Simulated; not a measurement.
## TiS2 monolayer (1T): optical mode 4 Eg to Bg single part against strain, fitted and tested on a withheld row

System: TiS2 monolayer (1T), 1 Ti and 2 S in the cell.

Method: DFT LDA, scalar-relativistic, plane waves, PAW; PAW set soft_1. Settings shared by all rows: cutoff 420 eV, 15×15×1 k-mesh. The width is clamped, so the contraction across the strain that a free sheet shows is left out. These are harmonic frequencies at zero temperature: anharmonic shifts, linewidths and thermal expansion are left out. The starting cell was built on a prototype and not taken from a measurement. The PAW files were made for PBE; the program adapts parts of them to the functional of the run, but their partial waves stay those of PBE, an approximation that was not tested in this session. Only the zone centre was solved, so an instability at another wavevector cannot show here.

Optical modes are counted from below at rest and tracked from member to member by their patterns, and modes that stay within 0.3 cm⁻¹ of each other stand once; the cell is clamped and the atoms are relaxed; all runs use 15×15×1 k points and Methfessel-Paxton smearing of 0.2 eV.

Results; the value marked ? is withheld:

```
strain (%)  optical mode 4 Eg to Bg single part (cm⁻¹)
        -3                                      243.97
        -2                                      244.76
        -1                                           ?
         0                                      246.38
         1                                      246.93
         2                                      247.29
         3                                      247.64
         4                                      248.00
         5                                      248.29
```

Q: What optical mode 4 Eg to Bg single part should the row at strain = -1 % hold? Fit a suitable law to the other rows.

**Law.** A mode that keeps its pattern shifts smoothly with strain, linearly at first; a cubic holds the slope and its change. In symbols, ω = c0 + c1 x + c2 x² + c3 x³, x in %, with optical mode 4 Eg to Bg single part in cm⁻¹.

**Fit.** Least squares on 8 rows gives c0 = 246.328, c1 = 0.59866, c2 = -0.058538 and c3 = 0.0033345.

| strain (%) | computed | fit | computed − fit |
| --- | --- | --- | --- |
| -3 | 243.97 | 243.915 | 0.055 |
| -2 | 244.76 | 244.870 | -0.110 |
| 0 | 246.38 | 246.328 | 0.052 |
| 1 | 246.93 | 246.871 | 0.059 |
| 2 | 247.29 | 247.318 | -0.028 |
| 3 | 247.64 | 247.687 | -0.047 |
| 4 | 248.00 | 247.999 | 0.001 |
| 5 | 248.29 | 248.275 | 0.015 |

At zero strain the mode shifts by 0.599 cm⁻¹, or 0.243 %, for each percent of strain.

**Prediction.** At strain = -1 % the law predicts 245.667 cm⁻¹. The computed value is 245.61 cm⁻¹, 0.057 below the prediction (under 0.1 % of it). The row lies between fitted rows, so this is an interpolation. The miss is about equal to the rms residual of the fit, 0.055.

Wall times in the study that this comes from, which may hold more runs than are used here (LDA, TiS2, 3 atoms, k-mesh 15×15×1, cutoff 420 eV), all on 4 threads of Arm Neoverse V1, shared host:

| run | runs | wall time |
| --- | --- | --- |
| cell relaxation | 2 | 13 to 15 s each |
| DFPT phonons | 9 | 67 s to 1.7 min each |
| relaxation of atoms | 8 | 19 to 26 s each |

[Logs are printed without paths, hosts, clocks, repeated set-up lines and the standing remarks that a program may print on its own settings, such as how far it seeks lower states.]

[Hosts, paths, dates, database ids (printed as entryN), source tags and the programs' standing remarks are cut or masked in the printed files.]
